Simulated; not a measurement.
## SiSe2 (1T monolayer): the G0W0 gap against the k mesh

How dense a mesh does GW need for SiSe2 (1T monolayer), and how does the time grow?

Main program and level: unnamed code; G0W0 on PBE, plane waves, PAW; PAW set soft_1.

## Step 1: The starting structure

The cell holds 3 atoms: 1 Si and 2 Se. Cell: a = 3.508 Å, b = 3.508 Å, c = 28.900 Å, α = 90.0°, β = 90.0°, γ = 120.0°. Vacuum lies along c.

The structure was relaxed with PBE. The runs that relaxed it are not among those shown. The Coulomb interaction is cut off across the vacuum.

## Step 2: The 3×3×1 mesh

Now the one-shot GW correction: screening in the RPA, then the self-energy of the levels asked for. This step takes PAW set soft_1 files.

Contents of input.yaml:

```yaml
crystal:
  lattice:
    - [3.5082383166, 0.0, 0.0]
    - [-1.7541191583, 3.0382235047, 0.0]
    - [0.0, 0.0, 28.9]
  atoms:
    - { symbol: Si, position: [0.0, 0.0, 0.5] }
    - { symbol: Se, position: [0.3333333333, 0.6666666667, 0.5496987747] }
    - { symbol: Se, position: [0.6666666667, 0.3333333333, 0.4503012253] }
  periodic: [true, true, false]
kpoints:
  mp_grid: { grid: [3, 3, 1] }
hamiltonian:
  xc: pbe
  pseudopotentials: { kind: paw, paw: { folder: soft_1 } }
scf:
  occupations: { method: fixed }
gw:
  n_empty_bands: 277
  ecut_chi: 54.0
  qp_bands: [v2, c2]
  qp_kpoints: band_edges
  screening: { model: contour_deformation }
```

Command:

```sh
dft run input.yaml --threads 4 --pin off --max-ram 17510MiB --backend cpu --events-out ev --progress --plain --runs-dir out
```

Numbers of over 12 decimals in the logs are rounded to 6 here.

The program printed:

```text
Engine: dft, aarch64-unknown-linux-gnu
Pseudopotentials: kind: paw
Pseudopotential: Si, paw, valence charge 4, recommended cutoff 420 eV (normal), soft_1/Si.paw
Pseudopotential: Se, paw, valence charge 16, recommended cutoff 420 eV (normal), soft_1/Se.paw
Functional definition: PBE
  parameter kappa = 0.804
  parameter beta = 0.066725
  exchange = pbe_x(kappa = kappa, mu = beta*pi^2/3)
  correlation = pbe_c(beta = beta)
Crystal: 3 atoms, lattice volume = 308.040 Å³
Basis set: ecut = 420 eV, 5971 PW (Γ)
Bands: 22, of which v1, the nominal top of the filled ones, is band 18 counted from 1 (17 counted from 0)
Symmetry: 12 space group operations
Space group: P-3m1 (ITA 164), of the structure as read, at distance tolerance 6.8e-5 Å
k-points: 3 of 9
Non-local potential: Si, projectors of the file, l = 0: 2, l = 1: 2, l = 2: 1
Non-local potential: Se, projectors of the file, l = 0: 2, l = 1: 2, l = 2: 3, l = 3: 1
PAW form: soft (Blöchl's): semilocal exchange-correlation on the pseudo side does not see the compensation charge
PAW one-centre angular grid: Si, 110 points (default); XC on 64 Gauss nodes
PAW one-centre angular grid: Se, 590 points (default); XC on 64 Gauss nodes
Initial density: superposition of atomic densities (neutral atoms: chi_scale 0, normalization atom)
Initial wavefunctions: pseudopotential atomic-orbital guess
Functional: x = pbe(κ = 0.804, μ = 0.219515), c = pbe(β = 0.066725)
iter 1 solved again at ethr=2.09e-3 eV; its pass at ethr=3.10e-3 eV (dr2=7.52e-1 eV) is discarded
SCF iter   1: F=—  HF=-11574.524883 eV  |F-HF|=—  |Δ(HF+E_count)|=         —  Δρ=1.56e-2  dr2=7.52e-1  ethr=2.09e-3  ⟨swp⟩=1.3  Hψ=457  notcnv=0  defer=4
preconditioner: auto → none  [insulator: Δε(μ)=1.691 eV  Ē_g=9.962 eV  n_scr=16 (ndim 8)  ℏωp=8.5 eV  f_vac=0.761  ε∞_Penn≈1.7]
SCF iter   2: F=—  HF=-11574.361840 eV  |F-HF|=—  |Δ(HF+E_count)|=   1.63e-1  Δρ=6.89e-3  dr2=9.42e-2  ethr=2.09e-3  ⟨swp⟩=3.3  Hψ=119  notcnv=0  defer=5
SCF iter   3: F=—  HF=-11574.358464 eV  |F-HF|=—  |Δ(HF+E_count)|=   3.38e-3  Δρ=2.17e-3  dr2=1.91e-2  ethr=2.62e-4  ⟨swp⟩=4.0  Hψ=143  notcnv=0  defer=5
SCF iter   4: F=—  HF=-11574.359521 eV  |F-HF|=—  |Δ(HF+E_count)|=   1.06e-3  Δρ=9.67e-4  dr2=1.33e-2  ethr=5.32e-5  ⟨swp⟩=5.7  Hψ=115  notcnv=0  defer=5
SCF iter   5: F=—  HF=-11574.356594 eV  |F-HF|=—  |Δ(HF+E_count)|=   2.93e-3  Δρ=2.51e-4  dr2=8.26e-5  ethr=3.68e-5  ⟨swp⟩=3.7  Hψ=104  notcnv=0  defer=5
SCF iter   6: F=—  HF=-11574.356674 eV  |F-HF|=—  |Δ(HF+E_count)|=   8.01e-5  Δρ=8.07e-5  dr2=2.25e-5  ethr=2.29e-7  ⟨swp⟩=3.7  Hψ=161  notcnv=0  defer=5
SCF iter   7: F=—  HF=-11574.356629 eV  |F-HF|=—  |Δ(HF+E_count)|=   4.55e-5  Δρ=4.03e-5  dr2=5.07e-6  ethr=6.26e-8  ⟨swp⟩=3.3  Hψ=135  notcnv=0  defer=5
SCF iter   8: F=-11574.356617 eV  HF=-11574.356617 eV  |F-HF|=2.12e-8  |Δ(HF+E_count)|=   1.13e-5  Δρ=5.62e-6  dr2=4.56e-8  ethr=2.78e-10  ⟨swp⟩=11.0  Hψ=490  notcnv=0
SCF 1 converged in 8 iterations: F = -11574.356617 eV  dr2 = 4.56e-8
[...]
NSCF: frozen V_eff on 3 k-points
G₀W₀ screening: q 1/3
[... further progress lines ...]
NSCF: frozen V_eff on 1 k-points
SCF converged after 8 iterations
Free energy (F): -11574.356617 eV
Harris-Foulkes:  -11574.356617 eV  (|F-HF|=2.12e-8)
Internal energy: -11574.356617 eV  (E = F + TS)
E sigma→0 (E₀):  -11574.356617 eV
Fermi energy:    -5.852130 eV
--- Per-component energies (eV) ---
  E_band       = -1227.254294
  E_kinetic    = 266.527809
  E_local      = -66691.922957  (includes V_loc(G=0)·N_el)
  E_nonlocal   = -688.790677
  E_hartree    = 33247.223620
  E_xc         = -227.594589
  E_vxc        = -229.900370  (∫ρ·V_xc dr)
  E_paw        = -4771.365299  (= ΣΔE_a)
  E_vpaw       = -377.631035  (= ΣTr[D̂ρ^β])
  E_aug_tail   = -0.000733  (compensation charges beyond the density's cutoff)
  E_ewald      = 27291.566207
  E_smearing   = -0.000000  (= −TS)
  E_closure    = -0.000000  (closes the sum)
  Σ components = -11574.356617   (vs F -11574.356617, Δ=0.00e0)
--- Band table (eV) ---
  k-point 0: bands = [... 14 lower, -6.0541, -6.0541, -5.8521, -5.8521, -3.3274, -2.0638, -1.2304, -1.2304]
  k-point 1: bands = [... 14 lower, -8.5442, -8.0985, -6.5891, -5.9206, -4.3787, -1.0899, -0.6333, 0.2420]
  k-point 2: bands = [... 14 lower, -10.2600, -9.8504, -6.7532, -6.7532, -3.5239, -0.0585, -0.0585, 0.9584]
--- G₀W₀: contour deformation, 6 samples at zero and on the imaginary axis and 1 off it, 9 q-points, 277 empty bands' worth ---
  eigenvalues of the whole cell's RPA ε∞ on this k-mesh (on a slab, of 1 + 4πα/V) = 1.1686, 5.6630, 5.6630; static W/v taken at q = 0 is 0.394270
  gw.qp_kpoints: band_edges: 2 of 3 stored k-points solved, in 1 pass; an edge of the gap read off the rows below is read off those points alone
    valence top: of the k-points left out ik 2 came nearest to being solved in a further pass, in band 17 (counted from 1, as in the quasiparticle table): it holds the edge there only if its correction is more favourable than any solved in that band by at least 0.901 eV; those differ by 0.106 eV
    conduction bottom: of the k-points left out ik 2 came nearest to being solved in a further pass, in band 19 (counted from 1, as in the quasiparticle table): it holds the edge there only if its correction is more favourable than any solved in that band by at least 0.855 eV; those differ by 0.126 eV
    ik  band        ε_KS         Σx   Σc(E_QP)       V_xc       Z   E_QP_lin       E_QP  E_QP is
     0    17     -5.8521   -17.7336     2.2107   -15.3691  0.7153    -6.0069    -6.0060  root
     0    18     -5.8521   -17.7336     2.2107   -15.3691  0.7153    -6.0069    -6.0060  root
     0    19     -3.3274    -9.7133    -3.8583   -14.1460  0.7339    -2.7481    -2.7531  root
     0    20     -2.0638    -8.3002    -4.5060   -13.4078  0.7213    -1.4704    -1.4621  root
     1    17     -6.5891   -16.7970     2.3406   -14.1961  0.7151    -6.8525    -6.8494  root
     1    18     -5.9206   -17.6231     2.2066   -15.2647  0.7160    -6.0732    -6.0723  root
     1    19     -4.3787    -9.2676    -3.5253   -13.2415  0.7346    -3.9232    -3.9301  root
     1    20     -1.0899    -7.1079    -4.2544   -11.7927  0.7437    -0.6508    -0.6596  root
```

Elapsed: 15 s, on 4 threads of Arm Neoverse V1, shared host; peak memory 1.2 GiB; 55 s of CPU time.

Reading the cycles: dr2 is the Hartree energy of the density residual (eV), the measure of convergence; HF is the Harris–Foulkes estimate of the energy, which meets the free energy F at convergence.

Numbers from this step:

```yaml
bands_summed: 295
plane_waves_in_the_screening_matrix: 275
q_points_in_the_mesh: 9
g0w0_gap_on_the_mesh: 2.076 eV
k_of_the_valence_top: 0, 0, 0
k_of_the_conduction_bottom: 0, 0.3333, 0
starting_gap_on_the_mesh: 1.473 eV
z_at_the_valence_top: 0.7153
z_at_the_conduction_bottom: 0.7346
least_direct_g0w0_gap_on_the_computed_points: 2.142 eV
```

The gap on the mesh goes from 1.47 eV to 2.08 eV, a correction of +0.60 eV. Between the two edge states, bare exchange in place of the xc potential would open the gap by 6.34 eV, and correlation takes back 5.74 eV.

## Step 3: The 6×6×1 mesh

A second mesh at equal bands and cutoff isolates the sampling error.

input.yaml, as its differences from that of step 2:

```diff
@@ -11,3 +11,3 @@
 kpoints:
-  mp_grid: { grid: [3, 3, 1] }
+  mp_grid: { grid: [6, 6, 1] }
 hamiltonian:
```

The program printed:

```text
[...]
Crystal: 3 atoms, lattice volume = 308.040 Å³
Basis set: ecut = 420 eV, 5971 PW (Γ)
Bands: 22, of which v1, the nominal top of the filled ones, is band 18 counted from 1 (17 counted from 0)
[... 1 set-up line as in the run before ...]
[...]
k-points: 7 of 36
[...]
SCF iter   8: F=-11574.962369 eV  HF=-11574.962369 eV  |F-HF|=4.47e-8  |Δ(HF+E_count)|=   5.92e-7  Δρ=2.73e-6  dr2=5.00e-8  ethr=2.78e-10  ⟨swp⟩=15.0  Hψ=1091  notcnv=0
SCF 1 converged in 8 iterations: F = -11574.962369 eV  dr2 = 5.00e-8
[...]
NSCF: frozen V_eff on 7 k-points
G₀W₀ screening: q 1/7
[... further progress lines ...]
SCF converged after 8 iterations
Free energy (F): -11574.962369 eV
[...]
Internal energy: -11574.962369 eV  (E = F + TS)
E sigma→0 (E₀):  -11574.962369 eV
Fermi energy:    -5.658413 eV
[...]
--- Band table (eV; the first three rows and the last of 7) ---
[...]
0    17     -5.9701   -17.2885     1.6097   -15.3594  0.7388    -6.2927    -6.2894  root
     0    18     -5.9701   -17.2885     1.6097   -15.3594  0.7388    -6.2927    -6.2894  root
     0    19     -3.4215   -10.2050    -3.2458   -14.2244  0.7633    -2.6317    -2.6478  root
     0    20     -2.1631    -8.8311    -3.8613   -13.4601  0.7618    -1.3767    -1.3954  root
     1    17     -6.9132   -16.5407     2.2845   -13.6998  0.7246    -7.4816    -7.4696  root
     1    18     -5.6584   -17.5543     1.6043   -15.6314  0.7430    -5.9797    -5.9769  root
     1    19     -2.9505   -10.2403    -3.4337   -14.4214  0.7418    -2.1849    -2.2030  root
     1    20     -1.5428    -7.6153    -3.5521   -11.8424  0.7701    -0.8564    -0.8679  root
[...]
6    17     -6.8620   -16.9054     2.1491   -14.2834  0.7182    -7.3418    -7.3349  root
     6    18     -6.8620   -16.9054     2.1491   -14.2834  0.7182    -7.3418    -7.3349  root
     6    19     -3.6134    -9.7433    -3.1969   -13.6281  0.7442    -2.9094    -2.9255  root
     6    20     -0.1435    -7.4820    -4.0353   -12.1900  0.7451     0.5481     0.5292  root
```

It took 61 s on 4 threads; peak memory 1.6 GiB.

Numbers from this step:

```yaml
bands_summed: 295
plane_waves_in_the_screening_matrix: 275
q_points_in_the_mesh: 36
g0w0_gap_on_the_mesh: 1.411 eV
k_of_the_valence_top: 0, 0.1667, 0
k_of_the_conduction_bottom: 0, -0.5, 0
starting_gap_on_the_mesh: 0.4902 eV
z_at_the_valence_top: 0.7430
z_at_the_conduction_bottom: 0.7557
least_direct_g0w0_gap_on_the_computed_points: 2.063 eV
```

Against the run with 3×3×1 mesh, 277 empty bands, screening to 54 eV, PAW set soft_1 files, the gap moves by −0.66 eV, while the start moved by −0.98 eV. A band edge is found at another k point on this mesh.

## Step 4: The 9×9×1 mesh

input.yaml, as its differences from that of step 3:

```diff
@@ -11,3 +11,3 @@
 kpoints:
-  mp_grid: { grid: [6, 6, 1] }
+  mp_grid: { grid: [9, 9, 1] }
 hamiltonian:
```

The program printed:

```text
[...]
Crystal: 3 atoms, lattice volume = 308.040 Å³
Basis set: ecut = 420 eV, 5971 PW (Γ)
Bands: 22, of which v1, the nominal top of the filled ones, is band 18 counted from 1 (17 counted from 0)
[... 1 set-up line as in the run before ...]
[...]
k-points: 12 of 81
[...]
1    20     -1.7997    -7.9810    -3.6727   -12.3821  0.7653    -1.0586    -1.0713  root
[...]
11    17     -6.8709   -16.9099     2.1185   -14.2852  0.7251    -7.3875    -7.3771  root
    11    18     -6.8709   -16.9099     2.1185   -14.2852  0.7251    -7.3875    -7.3771  root
    11    19     -3.6208    -9.7522    -3.1554   -13.6304  0.7484    -2.8807    -2.8980  root
    11    20     -0.1504    -7.4752    -4.0120   -12.1933  0.7472     0.5760     0.5557  root
[key lines of the parts left out:]
SCF converged after 8 iterations
Free energy (F): -11574.982205 eV
Fermi energy:    -5.666957 eV
```

The job ended after 3.4 min (4 threads; peak memory 1.6 GiB; 13 min of CPU time).

This step gave:

```
bands summed                                 : 295
plane waves in the screening matrix          : 275
G0W0 gap on the mesh                         : 1.550 eV
k of the valence top                         : 0, 0.1111, 0
k of the conduction bottom                   : 0, 0.4444, 0
starting gap on the mesh                     : 0.5706 eV
least direct G0W0 gap on the computed points : 2.182 eV
```

Against the run with 6×6×1 mesh, 277 empty bands, screening to 54 eV, PAW set soft_1 files, the gap moves by +0.14 eV, while the start moved by +0.08 eV. A band edge is found at another k point on this mesh.

## Step 5: The meshes together

Times are wall times on 4 threads of Arm Neoverse V1, shared host, good to a factor of about two.

| mesh | points | irreducible | start (eV) | G0W0 (eV) | shift (eV) | mean of 1 + 4πα/V (set by the cell height) | time |
| --- | --- | --- | --- | --- | --- | --- | --- |
| 3×3×1 | 9 | 3 | 1.473 | 2.076 | +0.603 | 4.16 | 15 s |
| 6×6×1 | 36 | 7 | 0.490 | 1.411 | +0.921 | 2.65 | 61 s |
| 9×9×1 | 81 | 12 | 0.571 | 1.550 | +0.979 | 2.45 | 3.4 min |

## Step 6: Summary of results

```json
{
  "3×3×1": "2.076 eV (shift +0.603)",
  "6×6×1": "1.411 eV (shift +0.921)",
  "9×9×1": "1.550 eV (shift +0.979)",
  "settings": "PBE start, 277 empty bands, 54 eV"
}
```

What this shows: The shift is +0.60 eV on 3×3×1 and +0.98 eV on 9×9×1. On 9×9×1 the edges lie at (0.000, 0.111, 0.000) and (0.000, 0.444, 0.000), on 6×6×1 at (0.000, 0.167, 0.000) and (0.000, 0.500, 0.000), so these two shifts belong to different pairs of states. The mean of 1 + 4πα/V (set by the cell height) ranges from 2.45 to 4.16 and ends at 2.45; the coarsest mesh overstates it. The starting gap changes too, by 0.98 eV, since the meshes hold different points and converge the density differently. From 9 to 81 points the time grows 14-fold. Bands and cutoff are modest here, so the values stand off the basis limit. The mesh in the plane is coarse for a sheet; gap and any exciton binding can still move on denser ones. The many-body steps are scalar-relativistic: spin-orbit coupling is not in them.

[Paths, hosts, dates, memory and timing lines, banners, echoed tables and standing remarks are left out of the program output.]

[Logs are printed without paths, hosts, clocks, repeated set-up lines and the standing remarks that a program may print on its own settings, such as how far it seeks lower states.]

[Runs of the session that timed out or met a known fault of the program may be left out.]

[Cells called generated may have been cut or substituted from an entry of the Crystallography Open Database or the Materials Project.]

[Hosts, paths, dates, database ids (printed as entryN), source tags and the programs' standing remarks are cut or masked in the printed files.]
